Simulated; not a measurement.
# NaH (model cell, started as NiAs type): phonons and vibrational spectra, part 3 of 3

Task: relax NaH (model cell, started as NiAs type), then find its harmonic phonons.

DFT PBE, scalar-relativistic, plane waves, PAW; PAW set soft_1.

So far. Step 4 (Relaxing to small forces for the phonons): The forces vanish by symmetry and the pressure is 0.003 GPa, within the tolerances set. The cell now holds 14.26 Å³/atom. Step 5 (Modes at Γ): Before it was imposed, the acoustic sum rule was missed by 2.3e-4 eV/Å² and the charge sum rule by 2.6e-4 e. Small misses are needed for a sound result but don't prove that mesh and cutoff are converged. The lowest optical mode is real, 66.6 cm⁻¹. The relaxed cell has a = 3.345, c = 5.886 Å (conventional setting).

The structure was built from a prototype and need not be the compound's stable phase.

## 6. Response at finite wavevector

Stability and thermal properties need the whole zone. Linear response on a 3×3×2 q mesh gives force constants as far as a supercell of that size would, and the tensors from the zone-centre run are typed in so that the long-range dipole term is interpolated apart.

The input, input.yaml:

```yaml
crystal:
  lattice:
    - [3.3445362967, 0.0, 0.0]
    - [-1.6722681483, 2.8964533968, 0.0]
    - [0.0, 0.0, 5.886107878]
  atoms:
    - { symbol: Na, position: [0.0, 0.0, 0.0] }
    - { symbol: Na, position: [0.0, 0.0, 0.5] }
    - { symbol: H, position: [0.3333333333, 0.6666666667, 0.25] }
    - { symbol: H, position: [0.6666666667, 0.3333333333, 0.75] }
kpoints:
  mp_grid: { grid: [9, 9, 4] }
hamiltonian:
  xc: pbe
  pseudopotentials: { kind: paw, paw: { folder: soft_1 } }
scf:
  occupations: { method: fixed }
output:
  eigenvalues: true
phonons:
  method: dfpt
  qmesh: [3, 3, 2]
  temperatures: { t_max: 1000, t_step: 50 }
  qpath:
    path:
      - [[0.0, 0.0, 0.0], [0.5, 0.0, 0.0], [0.33333333, 0.33333333, 0.0], [0.0, 0.0, 0.0], [0.0, 0.0, 0.5], [0.5, 0.0, 0.5], [0.33333333, 0.33333333, 0.5], [0.0, 0.0, 0.5]]
      - [[0.5, 0.0, 0.5], [0.5, 0.0, 0.0]]
      - [[0.33333333, 0.33333333, 0.5], [0.33333333, 0.33333333, 0.0]]
    npoints: 10
  non_analytic_term:
    high_frequency_dielectric_tensor: [[3.1077, 0.0, 0.0], [0.0, 3.1077, 0.0], [0.0, 0.0, 3.1349]]
    born_effective_charges:
      - { species: Na, tensor: [[0.9689, 0.0, 0.0], [0.0, 0.9689, 0.0], [0.0, 0.0, 0.9819]] }
      - { species: Na, tensor: [[0.9689, 0.0, 0.0], [0.0, 0.9689, 0.0], [0.0, 0.0, 0.9819]] }
      - { species: H, tensor: [[-0.9689, 0.0, 0.0], [0.0, -0.9689, 0.0], [0.0, 0.0, -0.9819]] }
      - { species: H, tensor: [[-0.9689, 0.0, 0.0], [0.0, -0.9689, 0.0], [0.0, 0.0, -0.9819]] }
    source: "zone-centre run at this cell"
```

On the command line:

```console
dft run input.yaml --threads 4 --pin off --max-ram 10240MiB --backend cpu --events-out ev --progress --plain --runs-dir out
```

Numbers of over 12 decimals in the logs are rounded to 6 here.

What it wrote:

```text
Warning: phonons: the dynamical matrix that this run interpolates holds no multipole term above the dipole-dipole one, and a site of this crystal is no centre of inversion, so its interpolated transverse optical and acoustic branches and sound speeds can stay off near Gamma, and the density of states and the thermodynamics with them. What a run solves at a wave vector of phonons.qpoints, Gamma apart, where the deck admits one, is free of this, and under fd what a larger phonons.supercell samples
[...]
Crystal: 4 atoms, lattice volume = 57.020 Å³
Basis set: ecut = 420 eV, 1135 PW (Γ), exchange–correlation on 48×48×80 points (8 copies of the dense FFT grid, shifted against one another)
Bands: 14, of which v1, the nominal top of the filled ones, is band 10 counted from 1 (9 counted from 0)
Symmetry: 24 space group operations
k-points: 36 of 324
[...]
SCF iter   1: F=—  HF=-3005.773010 eV  |F-HF|=—  |Δ(HF+E_count)|=         —  Δρ=5.21e-2  dr2=1.80e0  ethr=3.10e-3  ⟨swp⟩=4.0  Hψ=2082  notcnv=0  defer=55
[...]
SCF iter   8: F=-3005.186256 eV  HF=-3005.186256 eV  |F-HF|=4.55e-13  |Δ(HF+E_count)|=  1.09e-10  Δρ=1.90e-8  dr2=1.12e-13  ethr=1.00e-12  ⟨swp⟩=8.5  Hψ=2624  notcnv=0
SCF 1 converged in 8 iterations: F = -3005.186256 eV  dr2 = 1.12e-13
[...]
DFPT response loops at q = (0, 0, 0) (fractional): preconditioner auto → Resta (q_TF=auto, 2.291 Å⁻¹)  ε∞=4.2 (no band partly filled); β = 1.00, the filter's whole step (`scf.mixing.beta` (0.50) is not read by the response loops at its default; to damp them type it under 1.00, their step now; it binds the ground state too); Broyden in place of MSR1
[...]
SCF converged after 8 iterations
Free energy (F): -3005.186256 eV
[...]
Internal energy: -3005.186256 eV  (E = F + TS)
E sigma→0 (E₀):  -3005.186256 eV
Fermi energy:    0.683234 eV
[...]
--- Band table (eV; the first three rows and the last of 36) ---
  k-point 0: bands = [... 6 lower, -21.5604, -21.5420, -2.8702, -0.4517, 4.0526, 10.9147, 11.9854, 14.4192]
  k-point 1: bands = [... 6 lower, -21.5630, -21.5630, -2.6321, -1.0198, 5.0454, 9.6497, 12.1383, 13.2247]
  k-point 2: bands = [... 6 lower, -21.5693, -21.5693, -1.9570, -1.9570, 7.2121, 7.2121, 12.5553, 12.5553]
  k-point 35: bands = [... 6 lower, -21.6170, -21.6170, 0.5826, 0.5826, 5.8750, 5.8750, 7.2335, 7.2335]
--- Phonons (Γ-DFPT): 4 representative perturbations + reference (Σ response iterations 13) ---
  ASR residual: 1.570e-5 → 0.000e0 eV/Å²; symmetrization residual: 1.058e-7 eV/Å²
  ASR residual per site (eV/Å²): 4.85e-6 4.85e-6 1.57e-5 1.57e-5
[...]
--- Phonons (arbitrary-q DFPT): 6 irreducible q on the 3×3×2 mesh ---
  q = [0.0000, 0.0000, 0.0000] (star 1, of the zone-centre solve; hermiticity 6.18e-8, symmetrization 3.69e-11): -0.00 -0.00 0.00 66.62 66.62 265.65 473.00 473.00 498.16 528.00 528.00 883.72
  q = [0.0000, 0.0000, -0.5000] (star 1, 4 solved perturbations in 249 linear systems a pass and spin channel, the states on 95 of 324 k-point pairs; hermiticity 6.03e-8, symmetrization 4.70e-7): 52.55 52.55 52.55 52.55 187.93 187.93 500.81 500.81 500.81 500.81 889.35 889.35
[...]
sum rule: each row above includes the acoustic sum rule's correction from the zone centre's row sums; it moved no ω² by more than (2.06 cm⁻¹)²
  mesh force constants: q→R imaginary residual 0.00e0; ASR residual 1.570e-5 → 0.000e0 eV/Å²; symmetrization residual 1.998e-15 eV/Å²
  interpolated dispersion: 94 rows × 12 modes
  density of states and harmonic sums: on the 21×21×12 q-mesh, interpolated from the force constants of a 3×3×2 supercell (with the dipole–dipole term of supplied tensors)
  largest difference from the sums on the solved wave vectors: F 2.54e-2 eV, S 4.01e-5 and C_V 1.39e-5 eV/K
  zero-point energy: 0.308353 eV/cell   skipped modes (ω ≤ 0): 3   left out of the sums: 4.72e-5 of the cell's modes: C_V's classical limit lies that fraction below 3 k_B per atom; for a crystal, a wire or a layer, F and S can be off by more, and a phonons.interpolated_qmesh denser along its periods is the remedy for the sampling
```

The job ended after 51 s (4 threads of Arm Neoverse V1, shared host; peak memory 0.65 GiB).

This step gave:

| Quantity | Value |
| --- | --- |
| sum-rule residual before enforcement | 1.57e-5 eV/Å² |
| lowest frequency on the path | 0 cm⁻¹ |
| highest frequency on the path or at a solved wavevector | 893.2 cm⁻¹ |
| mean frequency | 414.5 cm⁻¹ |
| Debye temperature (second moment) | 935 K |
| logarithmic mean frequency | 301.6 cm⁻¹ |
| lowest mode on the q mesh (acoustic modes at Γ apart) | 52.55 cm⁻¹ |
| zero-point energy per atom | 77.09 meV |
| heat capacity at 300 K | 17.48 J/(mol atoms K) |
| vibrational entropy at 300 K | 20.46 J/(mol atoms K) |
| edges of the widest gap between branches, on path and mesh | 265.6, 473 cm⁻¹ |

Frequencies (cm⁻¹) solved at each irreducible wavevector; negative means imaginary. Frequencies by wavevector, by row:

```
q in reciprocal lattice units  star  mode 1  mode 2  mode 3  mode 4  mode 10  mode 11  mode 12
                        0 0 0     1       0       0       0    66.6      528      528    883.7
                     0 0 -0.5     1    52.5    52.5    52.5    52.5    500.8    889.4    889.4
                   0 0.3333 0     6    71.7    93.7   104.4   156.4    762.1    769.3    868.1
                0 0.3333 -0.5     6    99.1    99.1   164.1   164.1    632.3    847.6    847.6
              0.3333 0.3333 0     2    84.8   151.3   151.3   181.8    751.1    751.1    797.9
           0.3333 0.3333 -0.5     2   161.8   161.8   164.4   164.4    751.6      782      782
```

Interpolated from a 3×3×2 q mesh, with the LO-TO term (at Γ the limit along the path; where Γ stands inside the path, tables give the limit on arrival). Phonon branches along the path, in cm⁻¹:

```
    point  branch 1  branch 2  branch 3  branch 4  branch 9  branch 10  branch 11  branch 12
        Γ         0         0         0        67       528        528        874        884
  halfway        58        85        89       134       588        697        813        870
        M        82       102       115       176       649        707        823        864
  halfway        84       121       142       170       686        690        797        841
        K        85       151       151       182       701        751        751        798
  halfway        65        96       109       141       604        720        792        862
        Γ         0         0         0        67       528        528        874        884
  halfway        31        31        64        64       520        520        886        892
        A        52        52        52        52       501        501        889        889
  halfway        87        87       144       144       618        618        845        845
        L       110       110       164       164       630        630        860        860
  halfway       132       132       164       164       678        678        835        835
        H       162       162       164       164       752        752        782        782
  halfway       103       103       152       152       626        626        839        839
        A        52        52        52        52       501        501        889        889
jump to L       110       110       164       164       630        630        860        860
  halfway       105       113       114       182       638        679        837        868
        M        82       102       115       176       649        707        823        864
jump to H       162       162       164       164       752        752        782        782
  halfway       114       156       156       179       716        769        769        785
        K        85       151       151       182       701        751        751        798
```

Tetrahedra on a 21×21×12 mesh, mean over bins of 10 cm-1. Interpolated from a 3×3×2 q mesh. Table of phonon density of states by wavenumber; read off at these points:

wavenumber (cm⁻¹), phonon density of states (1/cm⁻¹/cell) and a bar:
```
     25.0     0.0007 
     50.0     0.0052 ###
     75.0     0.0240 ###############
    100.0     0.0439 ###########################
    105.0     0.0495 ##############################
    125.0     0.0383 #######################
    150.0     0.0318 ###################
    175.0     0.0389 ########################
    195.0     0.0394 ########################
    200.0     0.0345 #####################
    225.0     0.0160 ##########
    250.0     0.0035 ##
    275.0     0.0000 
    300.0     0.0000 
    325.0     0.0000 
    350.0     0.0000 
    375.0     0.0000 
    400.0     0.0000 
    425.0     0.0000 
    450.0     0.0000 
    475.0     0.0006 
    500.0     0.0057 ###
    525.0     0.0121 #######
    550.0     0.0174 ###########
    575.0     0.0274 #################
    585.0     0.0348 #####################
    600.0     0.0247 ###############
    625.0     0.0183 ###########
    650.0     0.0167 ##########
    675.0     0.0146 #########
    700.0     0.0132 ########
    725.0     0.0067 ####
    750.0     0.0021 #
    775.0     0.0049 ###
    800.0     0.0120 #######
    825.0     0.0192 ############
    850.0     0.0289 ##################
    865.0     0.0352 #####################
    875.0     0.0080 #####
```

Phonopy on the run's constants, 19x19x9 mesh, Gaussian sigma 6.7 cm-1. Interpolated from a 3×3×2 q mesh. The partial phonon density of states by wavenumber; read off at these points; values in 1/cm⁻¹/cell:

```
wavenumber (cm⁻¹)        H       Na
              0.0        0   7.8e-5
             25.0   2.9e-5   8.7e-4
             50.0   1.5e-4  0.00541
             75.0   2.5e-4   0.0244
            100.0   2.8e-4   0.0453
            108.2   2.2e-4   0.0487
            125.0   2.0e-4   0.0404
            150.0   1.2e-4   0.0313
            175.0   1.5e-4   0.0387
            200.0   1.2e-4   0.0335
            225.0   4.2e-5   0.0166
            250.0   1.0e-5  0.00365
            275.0        0   1.1e-4
            300.0        0        0
            325.0        0        0
            350.0        0        0
            375.0        0        0
            400.0        0        0
            425.0        0        0
            450.0        0        0
            475.0   9.4e-4   3.2e-5
            500.0  0.00562   1.5e-4
            525.0   0.0121   1.7e-4
            550.0   0.0173   1.4e-4
            575.0   0.0276   1.0e-4
            587.0   0.0309   8.0e-5
            600.0   0.0251   6.8e-5
            625.0   0.0189   4.6e-5
            650.0   0.0171   3.3e-5
            675.0   0.0150   2.0e-5
            700.0   0.0136   1.0e-5
            725.0  0.00685        0
            750.0  0.00254        0
            775.0  0.00479        0
            800.0   0.0118   1.0e-5
            825.0   0.0191   5.5e-5
            850.0   0.0285   2.4e-4
            858.9   0.0321   3.6e-4
            875.0   0.0127   2.4e-4
            900.0   2.0e-4   1.0e-6
            925.0        0        0
```

Harmonic thermodynamic functions per atom, from the density of states. Interpolated from a 3×3×2 q mesh. Thermodynamic functions, by row:

```
T (K)  F_vib (meV/atom)  S (J/mol-atom/K)  C_V (J/mol-atom/K)
    0             77.09                 0                   0
   50             76.83              1.82               4.163
  100             74.72              6.37               8.893
  200             63.92             14.13               13.79
  300              45.9             20.46               17.48
  400             21.83             25.84               19.87
  500              -7.4             30.45               21.36
  600            -41.07             34.44               22.31
  700            -78.61             37.93               22.94
  800            -119.5             41.02               23.37
  900            -163.5             43.79               23.68
 1000            -210.2              46.3               23.91
```

Harmonic mean-square displacement, third of the trace. Interpolated from a 3×3×2 q mesh. Mean square displacements, by row:

```
T (K)  Na1 U_eq (Å²)  Na2 U_eq (Å²)  H3 U_eq (Å²)  H4 U_eq (Å²)
    0        0.00585        0.00585       0.02599       0.02599
  100        0.00961        0.00961       0.02735       0.02735
  300         0.0245         0.0245       0.03397       0.03397
  600        0.04814        0.04814       0.05144       0.05144
```

Symmetry leaves 6 wavevectors to solve. The lowest mode among them, the acoustic zeros apart, lies at q = (0, 0, -0.5) and is real, 52.5 cm⁻¹.

## 7. Another isotope

An isotope changes the mass and not the force constants, so no new electronic calculation is needed; the shifts show which modes move this element.

The same force constants with the mass of H changed from 1.008 to 2.014 u (phonopy, no LO-TO term). Both lists are sorted by frequency; levels can cross, so a row need not hold one and the same mode. Modes under 3 cm⁻¹ are left out. Isotope shifts, by row, the first 40 of 45 rows:

```
            q  rank  natural mass (cm⁻¹)  changed mass (cm⁻¹)
        0 0 0     4                66.62                66.62
        0 0 0     5                66.62                66.62
        0 0 0     6                265.6                265.6
        0 0 0     7                  473                341.6
        0 0 0     8                  473                341.6
        0 0 0     9                498.2                359.7
        0 0 0    10                  528                373.5
        0 0 0    11                  528                373.5
        0 0 0    12                883.7                625.2
     0 0 -0.5     1                52.55                52.11
     0 0 -0.5     2                52.55                52.11
     0 0 -0.5     3                52.55                52.11
     0 0 -0.5     4                52.55                52.11
     0 0 -0.5     5                187.9                185.7
     0 0 -0.5     6                187.9                185.7
     0 0 -0.5     7                500.8                357.3
     0 0 -0.5     8                500.8                357.3
     0 0 -0.5     9                500.8                357.3
     0 0 -0.5    10                500.8                357.3
     0 0 -0.5    11                889.4                636.6
     0 0 -0.5    12                889.4                636.6
   0 0.3333 0     1                71.67                71.28
   0 0.3333 0     2                93.71                93.71
   0 0.3333 0     3                104.4                  104
   0 0.3333 0     4                156.4                156.4
   0 0.3333 0     5                191.6                190.3
   0 0.3333 0     6                227.8                227.8
   0 0.3333 0     7                  541                384.8
   0 0.3333 0     8                545.7                386.8
   0 0.3333 0     9                618.6                438.8
   0 0.3333 0    10                762.1                539.3
   0 0.3333 0    11                769.3                544.3
   0 0.3333 0    12                868.1                618.4
0 0.3333 -0.5     1                99.12                98.89
0 0.3333 -0.5     2                99.12                98.89
0 0.3333 -0.5     3                164.1                163.9
0 0.3333 -0.5     4                164.1                163.9
0 0.3333 -0.5     5                179.6                  179
0 0.3333 -0.5     6                179.6                  179
0 0.3333 -0.5     7                583.2                413.6
```

A mode of this element alone would shift by -29.26 %. The highest zone-centre frequency without the field goes from 883.7 to 625.2 cm⁻¹ (-29.3 %). The product of the frequency ratios over all optical modes at Γ is 0.133; the product rule, (m/m′)^(3k/2) (M′/M)^(3/2) with k = 2 such atoms and M the mass of the cell, gives 0.133.

## 8. Results

| Property | Result |
| --- | --- |
| space group after relaxation (within 0.01 Å) | P6_3/mmc |
| volume per atom | 14.3 Å³ |
| gap on the k-mesh | 3.37 eV |
| highest optical mode at the zone centre (no LO-TO term) | 884 cm⁻¹ |
| top of the zone-centre spectrum with the field | 893 cm⁻¹ |
| lowest optical zone-centre mode | 66.6 cm⁻¹ |
| mean high-frequency dielectric constant | 3.12 |
| mean static dielectric constant | 10.4 |
| largest Born charge (third of the trace) | 0.973 e |
| lowest mode on the q mesh (acoustic modes at Γ apart) | 52.5 cm⁻¹ |
| highest frequency on the path or at a solved wavevector | 893 cm⁻¹ |
| zero-point energy per atom | 77.1 meV |
| heat capacity at 300 K | 17.5 J/(mol atoms K) |
| vibrational entropy at 300 K | 20.5 J/(mol atoms K) |
| Debye temperature (second moment) | 935 K |
| imaginary modes on the 3×3×2 q mesh | none |

**Reading.** The structure is a minimum as far as tested: no mode is imaginary at the 6 irreducible wavevectors of the 3×3×2 mesh, and the softest away from the acoustic zeros lies at 53 cm⁻¹. Without the field, the optical modes at Γ span 67 to 884 cm⁻¹. The highest mode in this list at Γ, 883.7 cm⁻¹, is mostly motion of H (100 % of the kinetic energy). With the macroscopic field of the longitudinal modes the top of the zone-centre spectrum lies at 893 cm⁻¹, against 884 cm⁻¹ without it. Lattice motion raises the mean dielectric constant from 3.117 to 10.43. The strongest infrared line is at 473 cm⁻¹. Averaged over orientations, the strongest Raman line at 532 nm and 300 K is at 528 cm⁻¹. On the path and the mesh, the widest gap between branches runs from 266 to 473 cm⁻¹. The program warns that the interpolation holds no quadrupole term, so branches close to Γ can be off in this crystal. The starting cell was built on a prototype and not taken from a measurement, so the phase need not exist. These are harmonic frequencies at zero temperature: anharmonic shifts, linewidths and thermal expansion are left out.

[Logs are printed without paths, hosts, clocks, repeated set-up lines and the standing remarks that a program may print on its own settings, such as how far it seeks lower states.]

[Hosts, paths, dates, database ids (printed as entryN), source tags and the programs' standing remarks are cut or masked in the printed files.]
